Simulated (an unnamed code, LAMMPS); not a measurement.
# Ionic liquid BMIM+ acetate with water at 450 K (131 atoms) in motion, part 2 of 2

How do the atoms of ionic liquid BMIM+ acetate with water at 450 K (131 atoms) move, and what local order do they keep?

unnamed code; Kohn-Sham DFT, PBE+D4, PAW (set soft_2), plane waves.

The cell: 40 C, 8 N, 74 H and 9 O. The network of contacts between molecules at the start is that of the classical potential that made the cell. The density was typed from a rule of thumb and may lie off the real one at this temperature. Only the Γ point is sampled, in a cell whose shortest periodic width is 11 Å.

So far. Step 3 (Single point at the start): Neighbours are counted within 1.34 Å (H-C), 1.21 Å (H-O), 1.85 Å (C-C), 1.73 Å (C-O), 1.79 Å (C-N).

### 4. Dynamics at 450 K

A Nosé–Hoover thermostat steers the temperature while disturbing the dynamics little. The time step is 0.5 fs, short enough for the stretching of bonds to hydrogen.

input.yaml reads:

```yaml
crystal:
  lattice:
    - [10.88953, 0.0, 0.0]
    - [0.0, 10.88953, 0.0]
    - [0.0, 0.0, 10.88953]
  atoms:
    [... the 131 atom lines of step 3 ...]
kpoints:
  mp_grid: { grid: [1, 1, 1] }
hamiltonian:
  xc: pbe
  dispersion: d4
scf:
  occupations: { method: fixed }
output:
  forces: true
md:
  timestep: 0.5
  n_steps: 520
  ensemble: nvt_nose_hoover
  temperature: 450
  initial_velocities: maxwell_boltzmann
  seed: 9006
```

On the command line:

```console
> dft run input.yaml --threads 4 --pin off --max-ram 8192MiB --backend cpu --events-out ev --progress --plain --runs-dir out
```

Numbers of over 12 decimals in the logs are rounded to 6 here.

The program printed:

```text
Warning: md: disabling space-group detection — thermal motion breaks the input geometry's symmetry, so no spatial operation reduces the k-mesh or symmetrises the density; time reversal is kept, so that k and −k are solved as one point where they differ and the mesh holds both, and exact exchange and, on two spinor components, a DFT+U term hold to it where the run has them: [...]
Engine: dft, x86_64-unknown-linux-gnu
Pseudopotentials: kind: paw
Pseudopotential: C, paw, valence charge 4, recommended cutoff 420 eV (normal), C.paw
Pseudopotential: N, paw, valence charge 5, recommended cutoff 420 eV (normal), N.paw
Pseudopotential: H, paw, valence charge 1, recommended cutoff 420 eV (normal), H.paw
Pseudopotential: O, paw, valence charge 6, recommended cutoff 420 eV (normal), O.paw
[... 5 lines on functional and potentials left out ...]
Crystal: 131 atoms, lattice volume = 1291.301 Å³
Basis set: ecut = 420 eV, 25341 PW (Γ), exchange–correlation on 150×150×150 points (8 copies of the dense FFT grid, shifted against one another)
Bands: 295, of which v1, the nominal top of the filled ones, is band 164 counted from 1 (163 counted from 0)
Symmetry: 1 space group operations
k-points: 1
[... 9 lines on functional and potentials left out ...]
Initial density: superposition of atomic densities (neutral atoms: chi_scale 0, normalization atom), corrected by the library's trained network
Initial wavefunctions: pseudopotential atomic-orbital guess
Functional: x = pbe(κ = 0.804, μ = 0.219515), c = pbe(β = 0.066725)
SCF iter   1: F=—  HF=-19398.682876 eV  |F-HF|=—  |Δ(HF+E_count)|=         —  Δρ=7.16e-3  dr2=1.36e0  ethr=1.77e-3  ⟨swp⟩=5.0  Hψ=937  notcnv=0  defer=128
preconditioner: auto → Resta (q_TF=auto, 2.171 Å⁻¹)  ε∞=2.4  [insulator: Δε(μ)=3.060 eV  Ē_g=15.606 eV  n_scr=250 (ndim 8)  ℏωp=18.4 eV  f_vac=0.207  ε∞_Penn≈2.4]
SCF iter   2: F=—  HF=-19398.322510 eV  |F-HF|=—  |Δ(HF+E_count)|=   3.60e-1  Δρ=3.68e-3  dr2=2.66e-1  ethr=4.14e-4  ⟨swp⟩=2.0  Hψ=345  notcnv=0  defer=128
SCF iter   3: F=—  HF=-19398.264035 eV  |F-HF|=—  |Δ(HF+E_count)|=   5.85e-2  Δρ=2.07e-3  dr2=8.85e-2  ethr=8.11e-5  ⟨swp⟩=2.0  Hψ=379  notcnv=0  defer=45
automatic band count: iteration 3 solves 211 bands in place of 295: the levels show a gap, and the empty bands left out lie too high to hold charge; the band table lists the bands solved (type scf.n_extra_bands for more)
SCF iter   4: F=—  HF=-19398.243468 eV  |F-HF|=—  |Δ(HF+E_count)|=   2.06e-2  Δρ=1.03e-3  dr2=1.64e-2  ethr=2.70e-5  ⟨swp⟩=2.0  Hψ=334  notcnv=0  defer=45
SCF iter   5: F=—  HF=-19398.241127 eV  |F-HF|=—  |Δ(HF+E_count)|=   2.34e-3  Δρ=5.86e-4  dr2=4.29e-3  ethr=5.01e-6  ⟨swp⟩=3.0  Hψ=385  notcnv=0  defer=45
[...]
md step    19: t =     9.50 fs  T =   535.4 K  F+E_penalty+E_count = -19399.68724271 eV  E_kin = 8.996326 eV  conserved = -19390.69022829 eV  (4 SCF iters, 3 dispersion substeps)
md step    24: t =    12.00 fs  T =   526.7 K  F+E_penalty+E_count = -19399.53620073 eV  E_kin = 8.850394 eV  conserved = -19390.68283143 eV  (5 SCF iters, 3 dispersion substeps)
md step    29: t =    14.50 fs  T =   522.7 K  F+E_penalty+E_count = -19399.47823306 eV  E_kin = 8.783863 eV  conserved = -19390.68713570 eV  (5 SCF iters, 3 dispersion substeps)
md step    34: t =    17.00 fs  T =   470.0 K  F+E_penalty+E_count = -19398.58702558 eV  E_kin = 7.897245 eV  conserved = -19390.67704444 eV  (5 SCF iters, 3 dispersion substeps)
[...]
md step   389: t =   194.50 fs  T =   445.2 K  F+E_penalty+E_count = -19400.02601732 eV  E_kin = 7.480437 eV  conserved = -19390.68846693 eV  (5 SCF iters, 3 dispersion substeps)
md step   394: t =   197.00 fs  T =   455.8 K  F+E_penalty+E_count = -19400.21685814 eV  E_kin = 7.658345 eV  conserved = -19390.68952494 eV  (4 SCF iters, 3 dispersion substeps)
md step   399: t =   199.50 fs  T =   453.8 K  F+E_penalty+E_count = -19400.19230776 eV  E_kin = 7.625922 eV  conserved = -19390.68632694 eV  (4 SCF iters, 3 dispersion substeps)
md step   402: t =   201.00 fs  T =   483.7 K  F+E_penalty+E_count = -19400.70565456 eV  E_kin = 8.127706 eV  conserved = -19390.69113111 eV  (4 SCF iters, 3 dispersion substeps)
[...]
Step cancelled. What follows is not a result of the run: it is the report of the last solve that finished, which converged after 4 SCF iterations.
Free energy (F): -19400.705655 eV
Harris-Foulkes:  -19400.705655 eV  (|F-HF|=1.49e-8)
Internal energy: -19400.705655 eV  (E = F + TS)
E sigma→0 (E₀):  -19400.705655 eV
Fermi energy:    0.747634 eV
--- Per-component energies (eV) ---
  E_band       = -2496.059672
  E_kinetic    = 7281.102285
  E_local      = -23132.815374  (includes V_loc(G=0)·N_el)
  E_nonlocal   = 2009.045948
  E_hartree    = 8411.317026
  E_xc         = -3715.526955
  E_vxc        = -4672.184981  (∫ρ·V_xc dr)
  E_paw        = -6461.217762  (= ΣΔE_a)
  E_vpaw       = -803.764750  (= ΣTr[D̂ρ^β])
  E_aug_tail   = -0.076252  (compensation charges beyond the density's cutoff)
  E_ewald      = -3786.028018
  E_disp       = -6.506552  (pairwise vdW)
  E_smearing   = -0.000000  (= −TS)
  E_closure    = -0.000000  (closes the sum)
  Σ components = -19400.705655   (vs F -19400.705655, Δ=0.00e0)
--- Forces (eV/Å), atoms counted from 1 ---
  atom   1  C     -0.81178108     0.32953581     0.12266863
  atom   2  C     -0.58803854    -1.15356214    -2.51638296
  atom   3  C      0.10878169     0.01190921     2.52485370
  atom   4  C      1.47600022     2.00826487    -4.76864768
  atom   5  N     -0.69782438    -0.99495546    -0.15017948
  atom   6  C     -0.58809203     2.45777565     0.88483976
  atom   7  C     -2.13328509    -2.46036025    -2.16489611
  atom   8  N     -1.05480535     3.29850074     1.39812618
[...]
atom  13  H      0.44271895    -0.36696522     0.57215022
  atom  14  H      0.41753413     0.93925870     0.12883704
[...]
atom 130  H      0.74086747    -0.49040143    -0.38705888
  atom 131  H     -0.42312023     0.20703727     0.36002417
  max |Σ_I F_I| component: 8.73e-5 eV/Å
End of that report.
Error: SIGTERM received: cancelled by the caller after 2 completed SCF iterations
```

Run time: 43 min. Hardware: 4 threads of Intel Xeon 6975P-C (Granite Rapids), shared host; peak memory 1.4 GiB.

The run stopped at its limit before the end that the input asks for; the steps made so far are sound.

Rows from the run:

```csv
time (fs),T (K),potential (meV/atom),conserved (meV/atom)
0.0,450,0.0,0.00
13.5,534,-10.9,-0.08
27.0,455,-1.0,-0.03
40.0,444,0.1,0.02
53.5,475,-4.7,-0.06
67.0,512,-10.5,-0.05
80.5,477,-7.4,-0.07
94.0,467,-7.4,-0.05
107.0,463,-8.5,-0.08
120.5,441,-7.3,-0.02
134.0,467,-12.2,-0.08
147.5,532,-21.8,-0.12
161.0,468,-14.8,-0.07
174.0,462,-14.9,-0.10
187.5,425,-10.7,-0.04
201.0,484,-18.8,-0.10
```

Mean square displacement from the first frame to the last: C 0.67 Å², N 0.28 Å², H 1.9 Å², O 0.71 Å².

Table of mean square displacement by time lag:

```csv
time lag (fs),C (Å²),H (Å²),N (Å²),O (Å²)
0.5,2.6e-5,2.8e-4,2.6e-5,2.1e-5
4.5,0.00199,0.0188,0.00200,0.00163
8.5,0.00618,0.0471,0.00613,0.00546
13.0,0.0121,0.0792,0.0113,0.0118
17.0,0.0173,0.101,0.0153,0.0188
21.0,0.0222,0.110,0.0190,0.0270
25.5,0.0282,0.130,0.0235,0.0380
29.5,0.0343,0.155,0.0283,0.0492
33.5,0.0413,0.181,0.0331,0.0616
38.0,0.0501,0.214,0.0375,0.0768
42.0,0.0585,0.237,0.0407,0.0915
46.0,0.0676,0.261,0.0441,0.107
50.5,0.0787,0.299,0.0491,0.127
54.5,0.0892,0.332,0.0547,0.145
58.5,0.100,0.368,0.0612,0.165
63.0,0.113,0.403,0.0688,0.188
67.0,0.126,0.432,0.0759,0.209
71.0,0.139,0.468,0.0833,0.231
75.5,0.154,0.513,0.0920,0.256
79.5,0.168,0.554,0.0995,0.279
83.5,0.181,0.595,0.106,0.303
88.0,0.197,0.632,0.113,0.329
92.0,0.211,0.666,0.118,0.351
96.0,0.225,0.704,0.123,0.374
100.5,0.242,0.752,0.130,0.398
```

The drift taken off is the plain mean over atoms, not the centre of mass, so with hydrogen in the cell the heavy atoms' values at short lags are too large.

Over the second half of 201 fs the temperature averages 461 K with swings of 25 K r.m.s. The conserved energy stays within 0.14 meV/atom. From first frame to last H has the largest mean square displacement, 1.9 Å² at the end; the farthest move is 2.87 Å. The run spans 0.20 ps, too short for its means to be equilibrium values.

### 5. Structure statistics late in the run

The g(r) is a mean over the second half; what follows it is taken at the last frame.

Bonds before and after, by the cutoffs listed below:

```csv
pair,bonds before,bonds after,mean before (Å),mean after (Å),spread before (Å),spread after (Å)
H-C,72,72,1.090,1.106,0.037,0.034
H-O,2,2,1.000,0.979,0.000,0.010
C-C,20,20,1.491,1.509,0.069,0.088
C-O,8,8,1.269,1.264,0.029,0.023
C-N,24,24,1.401,1.404,0.054,0.059
```

Density 1.04 g/cm³, 9.857 Å³ an atom.

Mean of 14 frames. g(r), total and by pair (bins of 0.2 Å):

```csv
r (Å),total,H-H,H-C,H-O,H-N,C-C,C-O
0.90,0.10,0.00,0.00,1.23,0.00,0.00,0.00
1.10,3.56,0.00,10.25,0.37,0.00,0.00,0.00
1.30,0.84,0.00,0.07,0.00,0.00,1.10,7.07
1.50,0.74,0.09,0.00,0.05,0.00,4.17,0.00
1.70,0.64,1.78,0.00,0.37,0.00,0.43,0.00
1.90,0.47,1.19,0.04,0.55,0.45,0.00,0.00
2.10,1.17,0.36,1.58,0.65,5.20,0.31,0.00
2.30,1.04,0.87,1.07,0.97,1.25,0.82,0.90
2.50,0.94,1.35,0.38,1.26,0.09,1.96,1.25
2.70,0.89,1.17,0.92,1.60,0.55,0.35,0.14
2.90,0.88,0.95,1.18,1.10,0.45,0.10,0.74
3.10,0.84,1.10,0.87,1.14,0.34,0.24,0.92
3.30,0.93,0.82,1.10,1.56,1.14,0.30,1.32
3.50,0.88,0.81,0.94,0.99,0.84,0.76,1.25
3.70,0.94,1.01,0.80,0.94,0.71,1.16,1.50
3.90,0.98,1.03,0.93,0.97,1.04,1.02,1.25
4.10,1.00,0.93,1.02,0.98,1.32,0.99,0.95
4.30,1.06,0.97,1.07,0.92,1.21,1.22,1.07
4.50,1.04,1.00,1.04,0.89,1.04,1.23,0.83
4.70,1.08,1.01,1.15,0.98,0.96,1.20,1.09
4.90,1.04,1.08,1.06,0.86,0.95,1.15,0.84
5.10,1.06,1.06,1.04,0.89,1.14,1.09,1.04
5.30,1.04,1.04,1.04,1.07,1.19,1.10,1.04
```

Bonds by pair of elements; cutoffs follow the first minimum of g(r), held within bounds set by covalent radii, and pairs that aren't listed don't count as bonded:

```csv
pair A-B,cutoff (Å),bonds,mean length (Å),spread (Å),shortest (Å),B about A,A about B
H-C,1.34,72,1.11,0.034,1.01,0.973,1.8
H-O,1.21,2,0.979,0.01,0.968,0.027,0.222
C-C,1.85,20,1.51,0.088,1.32,1,1
C-O,1.73,8,1.26,0.023,1.24,0.2,0.889
C-N,1.79,24,1.40,0.059,1.32,0.6,3
```

How many atoms have how many bonded neighbours:

```csv
element,mean,1,2,3,4
C,3.6,0,0,16,24
H,1,74,0,0,0
N,3,0,0,8,0
O,1.11,8,1,0,0
```

Bond angles (no mean is given where the spread exceeds 20°):

```csv
angle,count,mean (°),spread (°)
C-C-H,72,112,8.1
H-C-H,48,108,4.9
H-C-N,36,116,9.1
C-N-C,24,120,7.2
C-C-N,12,108,3.3
```

Bond length by coordination (bonds to H left out):

```csv
element,coordination,atoms,mean bond length (Å)
C,3,16,1.37
C,4,24,1.53
O,1,8,1.26
```

Rings of the network by King's shortest-path rule, up to 12 atoms, one path for each pair of neighbours; H, halogens, alkali and alkaline-earth atoms are left out, and the last column divides by all other atoms, bonded or not:

```csv
ring size (atoms),rings,per network atom
5,4,0.07
```

With the cutoffs above, 60 % of C atoms have 4, all H atoms have 1, all N atoms have 3 and 89 % of O atoms have 1 bonded neighbour. The C-C-H angle averages 112° with a spread of 8°. All rings counted have 5 atoms.

### 6. Results

* mean temperature, second half: 461.1 K
* temperature swing, second half: 25.32 K
* slope of the conserved energy against time, by least squares: -0.2302 meV/atom/ps
* wall time of the 2 DFT runs: 44 min

What this shows: Over the second half of 201 fs the temperature averages 461 K with swings of 25 K r.m.s. The conserved energy stays within 0.14 meV/atom. The run spans 0.20 ps, too short for its means to be equilibrium values. With the cutoffs above, 60 % of C atoms have 4, all H atoms have 1, all N atoms have 3 and 89 % of O atoms have 1 bonded neighbour.

Caveats: The force components of 1.1 eV/Å r.m.s. come partly from thermal motion and partly from the difference between the classical potential and DFT, above all in bond lengths inside molecules. The network of contacts between molecules at the start is that of the classical potential that made the cell; DFT moved the atoms only locally, and no bond changed.

[Logs are printed without paths, hosts, clocks, repeated set-up lines and the standing remarks that a program may print on its own settings, such as how far it seeks lower states.]

[Hosts, paths, dates, database ids (printed as entryN), source tags and the programs' standing remarks are cut or masked in the printed files.]
